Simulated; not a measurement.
# Calculated records

The 1T-HgI2 bilayer (AA) under a gate. The cell holds 6 atoms: 4 I and 2 Hg. Its edges and angles: a = 4.287 Å, b = 4.287 Å, c = 49.862 Å, α = 90.0°, β = 90.0°, γ = 120.0°. Regions: layer 1: 1T-HgI2, 3 atoms (2 I and 1 Hg); layer 2: 1T-HgI2, 3 atoms (2 I and 1 Hg). Vacuum lies along c. The calculation used plane-wave DFT, PBE-D3(BJ), built-in PAW (and 1 further level or step), with cutoff 420 eV, 48×48×1 k-mesh, Fermi-Dirac occupations, smearing width 0.02585 eV, 2 layers, stack 1T-HgI2 bilayer (AA), gates one, above, added electrons 0, PAW set soft 2, distance from the layer to a gate 4 Å in one of its runs. The gap with uncharged gates is 1.26 eV and the gate voltage at 10×10¹³ holes per cm² is -6.27 V. The gate voltage at 10×10¹³ electrons per cm² is +6.12 V and the total capacitance near 6.5×10¹³ holes per cm² are 2.84 µF/cm². It took 12 runs, 86 min in all on 4 threads of Arm Neoverse V2, shared host (the runs of this entry). Putting 10×10¹³ holes per cm² on the layer takes -6.27 V on the gate; how far the Fermi level moves against the bands is taken for single layers without spin and with an even electron count alone. Between the first holes and the first electrons the voltage runs over 2.36 V: the drop across the plates for that charge, plus the way of the Fermi level through the region of the 1.26 eV gap. The zero of the voltage lies where the smearing puts the uncharged Fermi level. The program's warnings: xc potential rough in thin density. Spin-orbit coupling is left out, which matters for the bands of elements this heavy.

[Hosts, paths, dates, database ids (printed as entryN), source tags and the programs' standing remarks are cut or masked in the printed files.]

[Maps of the electrostatic potential energy from the program leave out the sawtooth potential of an applied field or a dipole correction, so their vacuum need not be flat; planar profiles and work functions include it.]
